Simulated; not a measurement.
# How settings change the result for Ru(0001) slab (54 atoms), part 2 of 2

Aim: see how far forces and energy of Ru(0001) slab (54 atoms) move when the settings change, and what each change costs. A setting counts as converged where the r.m.s. difference of forces stays under 1 % of the r.m.s. force.

Kohn-Sham DFT, PBE, PAW (set soft_2), plane waves.

The cell: 54 Ru. Beside vacuum, support functions can miss their usual error bounds without a warning.

So far. Step 3 (Isolated slab (cell lengthened by the program)): Forces differ from the reference by 0.007 meV/Å r.m.s., 0.0016 % of their size. It took 22 min and 12 cycles; the reference's time can't be set against it, since the two runs asked for unlike analyses.

### 4. Γ point alone

Dropping to Γ tests how far the cell itself samples the zone.

Contents of input.yaml:

```yaml
crystal:
  lattice:
    - [8.118, 0.0, 0.0]
    - [4.059, 7.03039, 0.0]
    - [0.0, 0.0, 22.705]
  atoms:
    [... the 54 atom lines of step 2 ...]
kpoints:
  mp_grid: { grid: [1, 1, 1] }
hamiltonian:
  xc: pbe
scf:
  occupations: { method: cold, width: 0.15 }
output:
  forces: true
  populations: true
  dos:
    method: { smearing: { sigma: 0.15 } }
    de: 0.1
    projected: { site_lists: { Ru: [Ru] } }
  eigenvalues: true
```

On the command line:

```sh
$ dft run input.yaml --threads 4 --pin off --max-ram 8192MiB --backend cpu --events-out ev --progress --plain --runs-dir out
```

Numbers of over 12 decimals in the logs are rounded to 6 here.

What it wrote:

```text
[...]
Crystal: 54 atoms, lattice volume = 1295.836 Å³
Basis set: ecut = 420 eV, 25377 PW (Γ), exchange–correlation on 120×120×320 points (8 copies of the dense FFT grid, shifted against one another)
Bands: 519, of which v1, the nominal top of the filled ones, is band 432 counted from 1 (431 counted from 0)
Symmetry: 1 space group operations
[...]
k-points: 1
[...]
SCF iter   1: F=—  HF=-317395.218622 eV  |F-HF|=—  |Δ(HF+E_count)|=         —  Δρ=1.66e-2  dr2=2.25e1  ethr=1.77e-3  ⟨swp⟩=7.0  Hψ=1945  notcnv=0
[...]
SCF iter  13: F=-317395.040170 eV  HF=-317395.040170 eV  |F-HF|=6.69e-9  |Δ(HF+E_count)|=   1.47e-8  S|Δr|=    0.00e0  Δρ=7.55e-7  dr2=1.80e-8  ethr=1.16e-11  ⟨swp⟩=5.0  Hψ=1377  notcnv=0
SCF 1 converged in 13 iterations: F = -317395.040170 eV  dr2 = 1.80e-8
[...]
SCF converged after 13 iterations
[...]
Free energy (F): -317395.040170 eV
[...]
Internal energy: -317394.539485 eV  (E = F + TS)
E sigma→0 (E₀):  -317394.873275 eV
Entropy (-TS):   -0.500685 eV (-9.272 meV/atom)
Fermi energy:    11.511207 eV
Step filling:    the computed levels leave a gap of 0.0120 eV = 0.1 smearing widths at the electron count; against every level under it full and every level over it empty, smearing changes F+E_penalty+E_count by -241.564 meV and its σ→0 estimate by -74.669 meV
[...]
--- Forces (eV/Å), atoms counted from 1 ---
  atom   1  Ru    -0.15684357     0.21599819     1.15019638
  atom   2  Ru     0.11619526    -0.08493583    -0.98188424
  atom   3  Ru    -0.65300100     0.04611390     0.12237758
  atom   4  Ru    -0.29179811     0.07900098    -0.24928411
  atom   5  Ru     0.06373783     0.09553215     0.92026883
  atom   6  Ru    -0.16144774    -0.05239434    -1.28929659
  atom   7  Ru     0.24078303     0.02743852     1.37213266
  atom   8  Ru    -0.37844923     0.11509627    -0.82723311
  atom   9  Ru     0.61198269     0.33765744    -0.15897092
  atom  10  Ru    -0.26912622     0.07488463    -0.31420796
  atom  11  Ru     0.26902956    -0.21263332     1.00196951
  atom  12  Ru    -0.20389122     0.16804355    -1.10543957
  atom  13  Ru     0.04937736    -0.12765317     1.20955055
  atom  14  Ru    -0.31790219    -0.13039796    -0.74009259
[...]
atom  53  Ru    -0.21050197     0.12634506     1.03635491
  atom  54  Ru     0.18078163     0.04072491    -1.22770826
  max |Σ_I F_I| component: 4.96e-6 eV/Å
--- Band table (eV) ---
[...]
--- Löwdin populations: 54 sites ---
  site symbol       q [e]
     0     Ru     15.9371
     1     Ru     15.9194
     2     Ru     15.8876
[...]
53     Ru     15.9503
  spilling = 0.005268 (of n_electrons = 864.000000)
```

Elapsed: 31 s, on 4 threads of Arm Neoverse V2, shared host; peak memory 2 GiB.

Forces differ from the reference by 495 meV/Å r.m.s., 115 % of their size, far over a tolerance of 1 %; the energy by +644 meV/atom. The setting is coarser than the default on purpose.

### 5. Support functions medium

With localised support functions most steps grow linearly with size, though the diagonalisation grows faster unless the density matrix is cut; this run measures error and cost at this size.

This step: Kohn-Sham DFT, PBE, PAW (set soft_2), localised support functions (medium).

input.yaml, the sections that differ from step 4:

```yaml
kpoints:
  mp_grid: { grid: [3, 3, 1] }
scf:
  occupations: { method: cold, width: 0.15 }
  eigensolver: { kind: { support_functions: { accuracy: medium } } }
  mixing: { beta: 0.2 }
  max_iter: 150
output:
  forces: true
# crystal, hamiltonian: as in step 4
```

What it wrote:

```text
Warning: scf.eigensolver.kind.support_functions: disabling space-group detection — the functions' gradient is summed over unrotated k-points, so no spatial operation reduces the k-mesh or symmetrises the density; time reversal is kept, so that k and −k are solved as one point where they differ and the mesh holds both, and exact exchange and, on two spinor components, a DFT+U term hold to it where the run has them: [...]
settings of this run that can trade accuracy for cost: scf.eigensolver.kind.support_functions [...]
[...]
Crystal: 54 atoms, lattice volume = 1295.836 Å³
Basis set: ecut = 420 eV, 25377 PW (Γ), exchange–correlation on 120×120×320 points (8 copies of the dense FFT grid, shifted against one another)
Bands: 519, of which v1, the nominal top of the filled ones, is band 432 counted from 1 (431 counted from 0)
Symmetry: 1 space group operations
k-points: 5 of 9 (time reversal used)
[...]
SCF iter   1: F=—  HF=-317440.247842 eV  |F-HF|=—  |Δ(HF+E_count)|=         —  Δρ=8.26e-2  dr2=1.32e2  ethr=1.00e-1
[...]
SCF iter  13: F=—  HF=-317429.915575 eV  |F-HF|=—  |Δ(HF+E_count)|=   3.82e-3  S|Δr|=    0.00e0  Δρ=1.20e-5  dr2=1.21e-6  ethr=1.70e-9  κ⁻¹=7.8e-7(r=7)
SCF iter  14: F=-317429.918913 eV  HF=-317429.918913 eV  |F-HF|=1.26e-7  |Δ(HF+E_count)|=   3.34e-3  S|Δr|=    0.00e0  Δρ=8.88e-6  dr2=5.15e-7  ethr=1.40e-10
SCF 1 converged in 14 iterations: F = -317429.985259 eV  dr2 = 5.15e-7
[...]
SCF converged after 14 iterations
[...]
Free energy (F): -317429.985259 eV
[...]
Internal energy: -317429.905175 eV  (E = F + TS)
E sigma→0 (E₀):  -317429.958564 eV
Entropy (-TS):   -0.080084 eV (-1.483 meV/atom)
Fermi energy:    11.187660 eV
[...]
Σ components = -317429.985259   (vs F -317429.985259, Δ=0.00e0)
--- Forces (eV/Å), atoms counted from 1 ---
  atom   1  Ru     0.59673288    -0.17853670     0.11695155
  atom   2  Ru    -0.42266321     0.39655331    -0.50165910
  atom   3  Ru     0.20430688    -0.01747045    -0.25078795
  atom   4  Ru    -0.71477922     0.54030489     0.50711768
[...]
atom  54  Ru     0.11187226     0.13205464    -0.60444958
  max |Σ_I F_I| component: 2.48e-2 eV/Å
--- Band table (eV; the first three rows and the last of 5) ---
[...]
guard bands above this table: 71 of the run's 519 bands (output.publish_guard_bands: true publishes all)
[...]
```

Elapsed: 3.7 min, on 4 threads; peak memory 3.6 GiB.

The program notes that the band table was not solved further than the SCF left it and it switched symmetry off.

Keys that differ from the reference: support_functions.accuracy = "medium", scf.max_iter = 150 and scf.mixing.beta = 0.2.

Forces differ from the reference by 1.1 meV/Å r.m.s., 0.24 % of their size, well within a tolerance of 1 %; the energy by -3.3 meV/atom.

### 6. The ladder side by side

Differences are against the plane-wave reference (Kohn-Sham DFT, PBE, PAW (set soft_2), plane waves), whose r.m.s. force component is 0.431 eV/Å. Energies are set beside the reference only for runs with its functional, potentials and electron count. Times are for 4 threads of Arm Neoverse V2, shared host. The reference's time includes the DOS, ELF and grids, which some other runs skip.

| run | Δ force, r.m.s. (meV/Å) | share of r.m.s. force (%) | Δ energy (meV/atom) | cycles | time | host memory (GiB) |
| --- | --- | --- | --- | --- | --- | --- |
| reference | - | - | - | 10 | 5.7 min | 4.5 |
| isolated slab (cell lengthened by the program) | 0.007 | 0.0016 | 0.0028 | 12 | 22 min | 7.2 |
| Γ point alone | 495 | 115 | 644 | 13 | 31 s | 2.0 |
| support functions medium | 1.05 | 0.244 | -3.26 | 14 | 3.7 min | 3.6 |

### 7. The reference in detail

With the settings judged, the reference run is read for its physics.

Neighbours are counted within 3.12 Å (Ru-Ru).

Length of the force by element and coordination:

| element | coordination | atoms | mean length of the force (eV/Å) | spread | least | most |
| --- | --- | --- | --- | --- | --- | --- |
| Ru | all | 54 | 0.702 | 0.254 | 0.156 | 1.47 |
| Ru | 9 | 18 | 0.694 | 0.186 | 0.381 | 1.05 |
| Ru | 12 | 36 | 0.706 | 0.282 | 0.156 | 1.47 |

The mean of these charges, 0.091 e, is only the charge that the projection spills.

Löwdin charges by element and coordination (they lack the spilled electrons, 0.091 e an atom on average):

| element | coordination | atoms | mean charge (e) | spread | least | most |
| --- | --- | --- | --- | --- | --- | --- |
| Ru | all | 54 | 0.0905 | 0.0304 | 0.0458 | 0.132 |
| Ru | 9 | 18 | 0.0528 | 0.0038 | 0.0458 | 0.061 |
| Ru | 12 | 36 | 0.109 | 0.0176 | 0.088 | 0.132 |

Density of states as counts of states in windows of 1 eV (from the Fermi level), total and the larger projections:

| from (eV) | to (eV) | total | Ru d | Ru s |
| --- | --- | --- | --- | --- |
| -18 | -8 | 0.0 | 0.0 | 0.0 |
| -8 | -7 | 1.7 | 0.0 | 1.7 |
| -7 | -6 | 9.5 | 4.9 | 4.5 |
| -6 | -5 | 66.7 | 54.0 | 12.1 |
| -5 | -4 | 66.5 | 59.8 | 5.8 |
| -4 | -3 | 61.7 | 57.4 | 3.3 |
| -3 | -2 | 91.3 | 85.9 | 4.2 |
| -2 | -1 | 75.2 | 69.4 | 4.1 |
| -1 | 0 | 58.0 | 51.6 | 4.8 |
| 0 | 1 | 71.8 | 67.5 | 3.1 |

The curve was stored every 0.100 eV, coarse against its broadening of 0.08 eV, so these counts are rough.

The stored curve holds about 431 of the 864 electrons; the rest, give or take the few that broadening carries across the Fermi level, lie in deeper levels below its range.

The levels nearest the highest filled one (over half full), pooled over k-points and spins:

| level less the highest filled one (eV) | occupation |
| --- | --- |
| -0.0781 | 1.95 |
| -0.0707 | 1.91 |
| -0.0675 | 1.89 |
| -0.0624 | 1.85 |
| -0.0553 | 1.80 |
| 0 | 1.30 |
| 0.0318 | 0.987 |
| 0.0338 | 0.967 |
| 0.0398 | 0.91 |
| 0.0671 | 0.664 |
| 0.0705 | 0.635 |
| 0.0736 | 0.611 |

Planar average of the electrostatic potential energy along the normal, with the Fermi level as zero, after a running mean with a triangular window 4 Å wide at its base:

| height (Å) | potential energy (eV) |
| --- | --- |
| 0.0 | 5.11 |
| 0.7 | 5.11 |
| 1.3 | 5.11 |
| 2.0 | 5.09 |
| 2.6 | 5.03 |
| 3.3 | 4.63 |
| 3.8 | 3.10 |
| 4.5 | -1.73 |
| 5.1 | -6.65 |
| 5.8 | -11.98 |
| 6.4 | -14.09 |
| 7.1 | -14.64 |
| 7.8 | -14.73 |
| 8.4 | -14.70 |
| 9.1 | -14.65 |
| 9.6 | -14.65 |
| 10.4 | -14.73 |
| 10.9 | -14.79 |
| 11.6 | -14.80 |
| 12.2 | -14.80 |
| 12.9 | -14.80 |
| 13.5 | -14.81 |
| 14.2 | -14.81 |
| 14.8 | -14.78 |
| 15.5 | -14.67 |
| 16.2 | -14.30 |
| 16.7 | -12.72 |
| 17.5 | -7.86 |
| 18.0 | -2.95 |
| 18.7 | 2.38 |
| 19.3 | 4.42 |
| 20.0 | 5.00 |
| 20.6 | 5.08 |
| 21.3 | 5.11 |
| 21.9 | 5.11 |
| 22.6 | 5.11 |

ELF in the ca plane at fractional y = 0.001, with atoms of Ru within 0.2 Å of it. It is the smooth field of the valence electrons, not physical close to the nuclei.

Ten even steps from '0' (0.00) to '9' (0.65), each cell a mean:
```
97974444444988954444446979844444554310000000
89854433344689644333344798544344433210000000
45444355434344443355334444343465332210000000
44443367434444443366434444443576322110000000
55444345434345444344344454343455332210000000
99854433444699744433444799644334443210000000
96974444444887954444445978844445554310000000
96974444444976954444436957944445554310000000
99854433444699844433444899644334443210000000
55444345334455444454344455344454332210000000
44443366434444443476334444443566322110000000
44444355434344443466334444343465322210000000
88744333344588644344444687444344333210000000
98964433444898954444446989744444554310000000
84874444444965954544436948844445554310000000
99964433444899844433445999744334444210000000
66544344344466444344344576444344333210000000
44343367434444443466434443443465322110000000
44343367534444443466434443443465322210000000
55444345444466444344344465344344333210000000
99964433444799844433445899744434444210000000
95874444444966954544436957944445554310000000
```
Columns run along c (16.0 Å, from fractional 0.25 to 0.96 of the cell), rows up along a (8.1 Å). Atoms in or near the plane, at fractional coordinates: Ru at (0.27, 0.99), Ru at (0.45, 0.00), Ru at (0.64, 0.00), Ru at (0.26, 0.34), Ru at (0.45, 0.33), Ru at (0.64, 0.33), Ru at (0.26, 0.67), Ru at (0.45, 0.67), Ru at (0.64, 0.66).

Valence density in the ca plane at fractional y = 0.001, with atoms of Ru within 0.2 Å of it. It is the smooth field of the valence electrons, not physical close to the nuclei.

Ten even steps from '0' (0.00 × 1e0 e/Å³) to '9' (9.90 × 1e0 e/Å³), each cell a mean:
```
79720000000488410000001587300000000000000000
34310000000133100000000233100000000000000000
01000011000000000011000000000011000000000000
00000011000000000011000000000111000000000000
01000001000001000000000000000010000000000000
35310000000144200000000243100000000000000000
79620000000389510000001598300000000000000000
79720000000389510000001698300000000000000000
45310000000145200000000354100000000000000000
01000001000011000010000011000010000000000000
00000011000000000011000000000111000000000000
00000011000000000011000000000011000000000000
23200000000133100000000132000000000000000000
68620000000378410000001586200000000000000000
89720000001499510000002798300000000000000000
56410000000266300000001475200000000000000000
11100000000011100000000121000000000000000000
00000011100000000011000000000111000000000000
00000011100000000011000000000011000000000000
11100001000011000000000111000000000000000000
45410000000256300000001365200000000000000000
79720000001499510000001698300000000000000000
```
Columns run along c (16.0 Å, from fractional 0.25 to 0.96 of the cell), rows up along a (8.1 Å). Atoms in or near the plane, at fractional coordinates: Ru at (0.27, 0.99), Ru at (0.45, 0.00), Ru at (0.64, 0.00), Ru at (0.26, 0.34), Ru at (0.45, 0.33), Ru at (0.64, 0.33), Ru at (0.26, 0.67), Ru at (0.45, 0.67), Ru at (0.64, 0.66).

Löwdin charges run from +0.05 to +0.13 e, about a mean that is the spilled charge alone. Among metals such projection charges depend strongly on the orbitals used and are no measure of ionicity. Within 0.4 eV of the Fermi level the largest share is Ru d (95 % of the projected weight). The potential stands 5.11 eV above the Fermi level over the upper face and 5.11 eV under the lower one, a reading of the work function, with no dipole correction.

### 8. Structure statistics

These statistics describe the geometry on which the runs were made.

Normalised to the volume that the atoms fill. Pair distribution function in bins of 0.2 Å:

| r (Å) | total |
| --- | --- |
| 2.50 | 0.18 |
| 2.70 | 8.06 |
| 2.90 | 0.00 |
| 3.10 | 0.00 |
| 3.30 | 0.00 |
| 3.50 | 0.00 |
| 3.70 | 1.20 |
| 3.90 | 0.68 |
| 4.10 | 0.00 |
| 4.30 | 0.39 |
| 4.50 | 0.10 |
| 4.70 | 3.86 |
| 4.90 | 0.02 |
| 5.10 | 1.65 |
| 5.30 | 0.35 |
| 5.50 | 0.75 |
| 5.70 | 0.00 |
| 5.90 | 0.27 |
| 6.10 | 1.21 |
| 6.30 | 1.01 |
| 6.50 | 0.45 |
| 6.70 | 0.60 |
| 6.90 | 0.90 |
| 7.10 | 2.49 |
| 7.30 | 0.14 |
| 7.50 | 0.06 |
| 7.70 | 0.50 |
| 7.90 | 0.00 |

Bonds by pair of elements; cutoffs follow the first minimum of g(r), held within bounds set by covalent radii, and pairs that aren't listed don't count as bonded:

| pair A-B | cutoff (Å) | bonds | mean length (Å) | spread (Å) | shortest (Å) | B about A | A about B |
| --- | --- | --- | --- | --- | --- | --- | --- |
| Ru-Ru | 3.12 | 297 | 2.68 | 0.04 | 2.56 | 11 | 11 |

How many atoms have how many bonded neighbours:

| element | mean | 9 | 12 |
| --- | --- | --- | --- |
| Ru | 11 | 18 | 36 |

Bond length by coordination (bonds to H left out):

| element | coordination | atoms | mean bond length (Å) |
| --- | --- | --- | --- |
| Ru | 9 | 18 | 2.69 |
| Ru | 12 | 36 | 2.68 |

The first peak of g(r) lies near 2.68 Å. Counting bonds as in the table, 67 % of Ru atoms have 12 bonded neighbours.

A closer look about Ru11, which bears the longest force: 13 atoms, nearest first, numbered in the order of the input, with positions taken from that point.

| atom | x | y | z | distance (Å) | bonds | Löwdin charge (e) | Fx | Fy | Fz (eV/Å) |
| --- | --- | --- | --- | --- | --- | --- | --- | --- | --- |
| Ru11 | 0.00 | 0.00 | 0.00 | 0.00 | 12 | 0.13 | 0.01 | -0.22 | 1.45 |
| Ru10 | 0.02 | 1.52 | -2.06 | 2.56 | 12 | 0.10 | -0.38 | 0.93 | -0.12 |
| Ru46 | -1.37 | -0.79 | -2.08 | 2.61 | 12 | 0.10 | 0.03 | -0.07 | 0.13 |
| Ru52 | 1.32 | -0.77 | -2.13 | 2.62 | 12 | 0.09 | 0.66 | -0.51 | 1.00 |
| Ru48 | -1.31 | -0.80 | 2.19 | 2.67 | 9 | 0.05 | -0.40 | 0.14 | -0.57 |
| Ru12 | -0.02 | 1.53 | 2.20 | 2.68 | 9 | 0.05 | 0.24 | 0.28 | -0.72 |
| Ru23 | 2.69 | 0.01 | 0.05 | 2.69 | 12 | 0.12 | 0.16 | -0.18 | 0.47 |
| Ru47 | -1.36 | -2.31 | 0.08 | 2.69 | 12 | 0.13 | -0.06 | -0.47 | 0.44 |
| Ru54 | 1.35 | -0.80 | 2.19 | 2.69 | 9 | 0.05 | 0.11 | 0.13 | -0.60 |
| Ru17 | -1.37 | 2.33 | 0.07 | 2.71 | 12 | 0.13 | 0.23 | -0.08 | 0.32 |
| Ru29 | 1.33 | 2.36 | 0.06 | 2.71 | 12 | 0.13 | 0.33 | -0.28 | 0.69 |
| Ru53 | 1.35 | -2.35 | 0.08 | 2.71 | 12 | 0.13 | -0.18 | 0.21 | 0.05 |
| Ru5 | -2.72 | 0.01 | 0.03 | 2.73 | 12 | 0.13 | 0.22 | -0.21 | 0.98 |

The column of bonds counts only the pairs Ru-Ru within 3.12 Å; other neighbours, such as metal atoms beside each other in a compound, aren't counted, and periodic images can show an atom twice.

### 9. Outcome

- free energy per atom: -5878.3298 eV/atom
- r.m.s. force component: 0.4311 eV/Å
- potential in mid-vacuum, over the Fermi level: 5.109 eV
- wall time of the 4 DFT runs: 32 min

In words: Tightening the reference moves its forces by 0.0016 % with cutting off the images along the normal, within the tolerance. No finished run tests a higher cutoff or a denser k-mesh on its own, so convergence there is open, and in a cell without a clear gap sampling can be the largest error. Of the other numerical variants, support functions medium (0.24 %) stays within 1 % of the reference; Γ point alone (115 %) lies over 1 %. Differences between support functions and plane waves include what basis error the plane-wave run still has.

In the run with isolated slab (cell lengthened by the program): the potential stands 5.11 eV above the Fermi level over the upper face and 5.11 eV under the lower one, a reading of the work function. In the reference run: 43 levels are partly filled, by over 2 % (on the run's k-points), as in a metal. The potential stands 5.11 eV above the Fermi level over the upper face and 5.11 eV under the lower one, a reading of the work function, with no dipole correction. Counting bonds as in the table, 67 % of Ru atoms have 12 bonded neighbours.

Caveats: The geometry was built by rule, was displaced at random and isn't relaxed at this level: its force components are 0.43 eV/Å r.m.s.

[Logs are printed without paths, hosts, clocks, repeated set-up lines and the standing remarks that a program may print on its own settings, such as how far it seeks lower states.]

[Hosts, paths, dates, database ids (printed as entryN), source tags and the programs' standing remarks are cut or masked in the printed files.]
